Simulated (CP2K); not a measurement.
## Inner-shell spectrum of trimethylamine

Aim: the absorption lines of gas-phase trimethylamine (C K edge), atom by atom, and how they depend on functional, basis and the core-level correction.

Method: linear-response TDDFT with core-valence separation, all-electron GAPW, in CP2K 2026.2.

Most raw output is cut from this account.

### Step 1. Set-up

Bond lengths: C1–N2 1.462 Å, N2–C3 1.462 Å, N2–C4 1.462 Å, C1–H5 1.096 Å, C1–H6 1.096 Å, C1–H7 1.096 Å, C3–H8 1.096 Å, C3–H9 1.096 Å, C3–H10 1.096 Å, C4–H11 1.096 Å, C4–H12 1.096 Å, C4–H13 1.096 Å. Angles: C1–N2–C3 110.5°, C1–N2–C4 110.4°, C3–N2–C4 110.5°, N2–C1–H5 112.3°, N2–C1–H6 110.5°, N2–C1–H7 110.6°, H5–C1–H6 108.3°, H5–C1–H7 108.3°, H6–C1–H7 106.6°, N2–C3–H8 112.3°, N2–C3–H9 110.5°, N2–C3–H10 110.5°, H8–C3–H9 108.3°, H8–C3–H10 108.3°.

### Step 2. Geometry

The start structure is a rough guess, built from the bonding pattern.

Input file run.inp:

```
&GLOBAL
  PROJECT mol
  RUN_TYPE GEO_OPT
  PRINT_LEVEL LOW
  PREFERRED_DIAG_LIBRARY SCALAPACK
&END GLOBAL
&MOTION
  &GEO_OPT
    OPTIMIZER BFGS
    MAX_ITER 60
    MAX_FORCE 6.0E-4
    MAX_DR 6.0E-3
    RMS_DR 3.0E-3
  &END GEO_OPT
&END MOTION
&FORCE_EVAL
  &DFT
    BASIS_SET_FILE_NAME BASIS_MOLOPT_UZH
    POTENTIAL_FILE_NAME POTENTIAL_UZH
    CHARGE 0
    &MGRID
      CUTOFF 320
      REL_CUTOFF 40
    &END MGRID
    &SCF
      EPS_SCF 1.0E-6
      MAX_SCF 60
    &END SCF
    &XC
      &XC_FUNCTIONAL PBE
      &END XC_FUNCTIONAL
    &END XC
  &END DFT
  &SUBSYS
    &CELL
      ABC 11 11 11
      PERIODIC XYZ
    &END CELL
    &TOPOLOGY
      &CENTER_COORDINATES
      &END CENTER_COORDINATES
    &END TOPOLOGY
    &COORD
      C    -0.360300    1.306300    0.298900
      N    -0.145000   -0.130600    0.465100
      C     1.272700   -0.455800    0.313400
      C    -0.947800   -0.882400   -0.498800
      H    -0.064000    1.658100   -0.696000
      H     0.208500    1.869500    1.047300
      H    -1.415700    1.557500    0.453200
      H     1.654100   -0.195900   -0.680800
      H     1.441600   -1.525800    0.478500
      H     1.871300    0.075100    1.062000
      H    -0.682100   -0.644700   -1.535300
      H    -0.819400   -1.960200   -0.348500
      H    -2.013900   -0.671200   -0.359100
    &END COORD
    &KIND C
      BASIS_SET TZV2P-MOLOPT-PBE-GTH-q4
      POTENTIAL GTH-PBE-q4
    &END KIND
    &KIND N
      BASIS_SET TZV2P-MOLOPT-PBE-GTH-q5
      POTENTIAL GTH-PBE-q5
    &END KIND
    &KIND H
      BASIS_SET TZV2P-MOLOPT-PBE-GTH-q1
      POTENTIAL GTH-PBE-q1
    &END KIND
  &END SUBSYS
&END FORCE_EVAL
```

On the command line:

```
> OMP_NUM_THREADS=4 cp2k.psmp -i run.inp -o run.out
```

The job ended after 38 s (4 threads of Arm Neoverse V2, shared host; peak memory 0.75 GiB; 93 s of CPU time).

The optimisation converged. Bond lengths (Å): C1–N2 1.461, N2–C3 1.462, N2–C4 1.462, C–H 1.098 to 1.114.

### Step 3. C K edge, PBEh(45%), aug-cc-pVDZ

One atom of each bonding pattern is excited: C1 (bonded to N and 3 H), counted 3 times.

Input file run.inp:

```
&GLOBAL
  PROJECT mol
  RUN_TYPE ENERGY
  PRINT_LEVEL LOW
  PREFERRED_DIAG_LIBRARY SCALAPACK
&END GLOBAL
&FORCE_EVAL
  &DFT
    BASIS_SET_FILE_NAME EMSL_BASIS_SETS
    POTENTIAL_FILE_NAME POTENTIAL
    AUTO_BASIS RI_XAS MEDIUM
    CHARGE 0
    &MGRID
      CUTOFF 300
      REL_CUTOFF 50
      NGRIDS 5
    &END MGRID
    &QS
      METHOD GAPW
    &END QS
    &POISSON
      PERIODIC NONE
      PSOLVER WAVELET
    &END POISSON
    &SCF
      SCF_GUESS ATOMIC
      EPS_SCF 1.0E-07
      MAX_SCF 60
    &END SCF
    &XC
      &XC_FUNCTIONAL
        &HYB_GGA_XC_PBEH
          _BETA 0.45
        &END HYB_GGA_XC_PBEH
      &END XC_FUNCTIONAL
      &HF
        FRACTION 0.45
        &MEMORY
          MAX_MEMORY 6000
        &END MEMORY
      &END HF
    &END XC
    &XAS_TDP
      &DONOR_STATES
        DEFINE_EXCITED BY_INDEX
        ATOM_LIST 1
        STATE_TYPES 1s
        N_SEARCH 4
        LOCALIZE
      &END DONOR_STATES
      TAMM_DANCOFF T
      N_EXCITED 30
      GRID C 150 200
      &KERNEL
        RI_REGION 3
        &XC_FUNCTIONAL
          &HYB_GGA_XC_PBEH
            _BETA 0.45
          &END HYB_GGA_XC_PBEH
        &END XC_FUNCTIONAL
        &EXACT_EXCHANGE
          FRACTION 0.45
        &END EXACT_EXCHANGE
      &END KERNEL
    &END XAS_TDP
    &LOCALIZE
    &END LOCALIZE
  &END DFT
  &SUBSYS
    &CELL
      ABC 12 12 12
      PERIODIC NONE
    &END CELL
    &TOPOLOGY
      &CENTER_COORDINATES
      &END CENTER_COORDINATES
    &END TOPOLOGY
    &COORD
      C    -0.360299    1.304274    0.304523
      N    -0.147653   -0.131916    0.470340
      C     1.269325   -0.457251    0.317894
      C    -0.949202   -0.882413   -0.494295
      H    -0.060962    1.666709   -0.705483
      H     0.223611    1.857844    1.052341
      H    -1.423005    1.542340    0.449374
      H     1.662544   -0.195228   -0.690926
      H     1.424772   -1.533637    0.473787
      H     1.860803    0.088819    1.065518
      H    -0.682465   -0.644696   -1.549373
      H    -0.803057   -1.960575   -0.341350
      H    -2.014411   -0.654269   -0.352351
    &END COORD
    &KIND C
      BASIS_SET aug-cc-pVDZ
      POTENTIAL ALL
    &END KIND
    &KIND N
      BASIS_SET aug-cc-pVDZ
      POTENTIAL ALL
    &END KIND
    &KIND H
      BASIS_SET aug-cc-pVDZ
      POTENTIAL ALL
    &END KIND
  &END SUBSYS
&END FORCE_EVAL
```

Wall time 34 s (4 threads); peak memory 1.7 GiB; 94 s of CPU time.

173 basis functions. The leading line of an atom is its first one with 35 % of the strongest within 2.5 eV of its lowest line over the strength cut. The first lines with a strength over 0.0015, states within 0.01 eV together:

```
                             atom  energy (eV)  states  strength, one atom
C1 (bonded to N and 3 H), 3 alike       284.17       1              0.0092
                                        284.99       1              0.0200
                                        285.04       1              0.0202
                                        285.28       1              0.0028
                                        285.56       1              0.0098
                                        285.84       1              0.0044
                                        286.19       1              0.0025
```

On this uncorrected scale the thresholds (GW2X ionisation energy less its shift, from the run below) lie at C1 286.2 eV; lines above them are discretised continuum.

Broadened with Gaussians of full width 0.5 eV, alike atoms added (oscillator strength per eV; rows of zeros left out):

```
E (eV)    sum
283.75  0.008
284.00  0.038
284.25  0.048
284.50  0.029
284.75  0.109
285.00  0.231
285.25  0.156
285.50  0.086
285.75  0.063
286.00  0.040
286.25  0.032
286.50  0.029
286.75  0.058
287.00  0.090
287.25  0.138
287.50  0.147
287.75  0.071
288.00  0.043
288.25  0.077
288.50  0.067
288.75  0.031
289.00  0.029
289.25  0.034
289.50  0.033
289.75  0.017
290.00  0.015
290.25  0.028
290.50  0.061
290.75  0.052
291.00  0.033
```

### Step 4. GW2X correction, C K edge

Changed: GW2X switched on. The orbitals of the earlier run with this functional and basis are copied in, so most of the SCF is skipped.

run.inp: that of step 3 with these lines changed.

```diff
@@ -25,3 +25,3 @@
     &SCF
-      SCF_GUESS ATOMIC
+      SCF_GUESS RESTART
       EPS_SCF 1.0E-07
@@ -64,2 +64,4 @@
       &END KERNEL
+      &GW2X
+      &END GW2X
     &END XAS_TDP
```

Run time: 13 s. Hardware: 4 threads; peak memory 1.7 GiB; 36 s of CPU time.

The closing ENERGY line (-173.280 Ha) differs from the SCF total energy (-174.301 Ha); it is printed after the GW2X step and isn't used here.

Against PBEh(45%) in aug-cc-pVDZ, the leading line moves by +6.30 eV, to 290.47 eV.

```
atom  GW2X shift (eV)  core ionisation energy (eV)  leading line (eV)  term value (eV)
  C1             6.30                       292.50             290.47             2.03
```

### Step 5. Another functional, C K edge

Changed: functional from PBEh(45%) to PBE0.

run.inp: that of step 3 with these lines changed.

```diff
@@ -32,3 +32,2 @@
         &HYB_GGA_XC_PBEH
-          _BETA 0.45
         &END HYB_GGA_XC_PBEH
@@ -36,3 +35,3 @@
       &HF
-        FRACTION 0.45
+        FRACTION 0.25
         &MEMORY
@@ -57,3 +56,2 @@
           &HYB_GGA_XC_PBEH
-            _BETA 0.45
           &END HYB_GGA_XC_PBEH
@@ -61,3 +59,3 @@
         &EXACT_EXCHANGE
-          FRACTION 0.45
+          FRACTION 0.25
         &END EXACT_EXCHANGE
```

Wall time 36 s (4 threads); peak memory 1.7 GiB; 98 s of CPU time.

Against PBEh(45%) in aug-cc-pVDZ, the leading line moves by -6.52 eV, to 277.65 eV; the strength of C1's goes from 0.0092 to 0.0035, so the two may not be the same state.

### Step 6. Another basis, C K edge

Changed: basis from aug-cc-pVDZ to pc-2.

run.inp: that of step 3 with these lines changed.

```diff
@@ -93,3 +93,3 @@
     &KIND C
-      BASIS_SET aug-cc-pVDZ
+      BASIS_SET pc-2
       POTENTIAL ALL
@@ -97,3 +97,3 @@
     &KIND N
-      BASIS_SET aug-cc-pVDZ
+      BASIS_SET pc-2
       POTENTIAL ALL
@@ -101,3 +101,3 @@
     &KIND H
-      BASIS_SET aug-cc-pVDZ
+      BASIS_SET pc-2
       POTENTIAL ALL
```

Run time: 50 s. Hardware: 4 threads; peak memory 2.8 GiB.

Against PBEh(45%) in aug-cc-pVDZ, the leading line moves by +0.06 eV, to 284.23 eV; the strength of C1's goes from 0.0092 to 0.0150.

```
                             atom  energy (eV)  states  strength, one atom
C1 (bonded to N and 3 H), 3 alike       284.23       1              0.0150
                                        285.06       1              0.0329
                                        285.19       1              0.0359
                                        285.57       1              0.0071
```

### Step 7. Full TDDFT, C K edge

Changed: the Tamm–Dancoff approximation dropped. The orbitals of the earlier run with this functional and basis are copied in, so most of the SCF is skipped.

run.inp: that of step 3 with these lines changed.

```diff
@@ -25,3 +25,3 @@
     &SCF
-      SCF_GUESS ATOMIC
+      SCF_GUESS RESTART
       EPS_SCF 1.0E-07
@@ -50,3 +50,3 @@
       &END DONOR_STATES
-      TAMM_DANCOFF T
+      TAMM_DANCOFF F
       N_EXCITED 30
```

It took 13 s on 4 threads; peak memory 1.7 GiB.

Against PBEh(45%) in aug-cc-pVDZ, the leading lines stay where they were.

### Step 8. Another input, C K edge

In this try the input is made faulty on purpose, to show what that does.

run.inp: that of step 3 with these lines changed.

```diff
@@ -93,3 +93,3 @@
     &KIND C
-      BASIS_SET aug-cc-pVDZ
+      BASIS_SET 3-21G*
       POTENTIAL ALL
@@ -97,3 +97,3 @@
     &KIND N
-      BASIS_SET aug-cc-pVDZ
+      BASIS_SET 3-21G*
       POTENTIAL ALL
@@ -101,3 +101,3 @@
     &KIND H
-      BASIS_SET aug-cc-pVDZ
+      BASIS_SET 3-21G*
       POTENTIAL ALL
```

The job ended after 19 s (4 threads; peak memory 1.1 GiB; 36 s of CPU time).

The input has a fault: the basis is far too small. Against PBEh(45%) in aug-cc-pVDZ, the leading line moves by +0.02 eV, to 284.19 eV; the strength of C1's goes from 0.0092 to 0.0311, so the two may not be the same state. The next line of C1 over the strength cut lies 0.74 eV higher, against 0.82.

```
                             atom  energy (eV)  states  strength, one atom
C1 (bonded to N and 3 H), 3 alike       284.19       1              0.0311
                                        284.93       1              0.0439
                                        285.19       1              0.0506
                                        286.17       1              0.0071
```

### Step 9. The C K edge level by level

```
           level  exact exchange (%)  C1 (eV)
            PBE0                  25   277.65
       PBEh(45%)                  45   284.17
PBEh(45%) + GW2X                  45   290.47
```

Leading lines.

### Step 10. What came out

- C 1s ionisation energy, PBEh(45%) + GW2X: C1 292.50 eV
- C K edge, leading lines, PBEh(45%) + GW2X: C1 290.47 eV

At the C K edge the leading line of C1 moves from 277.6 eV (PBE0) to 284.2 eV (PBEh(45%)); with GW2X it lies at 290.5 eV (PBEh(45%)). Lines are vertical, at one geometry, with no vibrational structure. GW2X ionisation energies and lines can be off by 1 to 2 eV either way, and a good line position may hide errors that cancel. These values hold no scalar relativity, about 0.1 eV for C 1s. Rydberg lines, and the discretised continuum above threshold, depend on the basis and the box.

[Logs are printed without paths, hosts, clocks, repeated set-up lines and the standing remarks that a program may print on its own settings, such as how far it seeks lower states.]

[Hosts, paths, dates, database ids (printed as entryN), source tags and the programs' standing remarks are cut or masked in the printed files.]
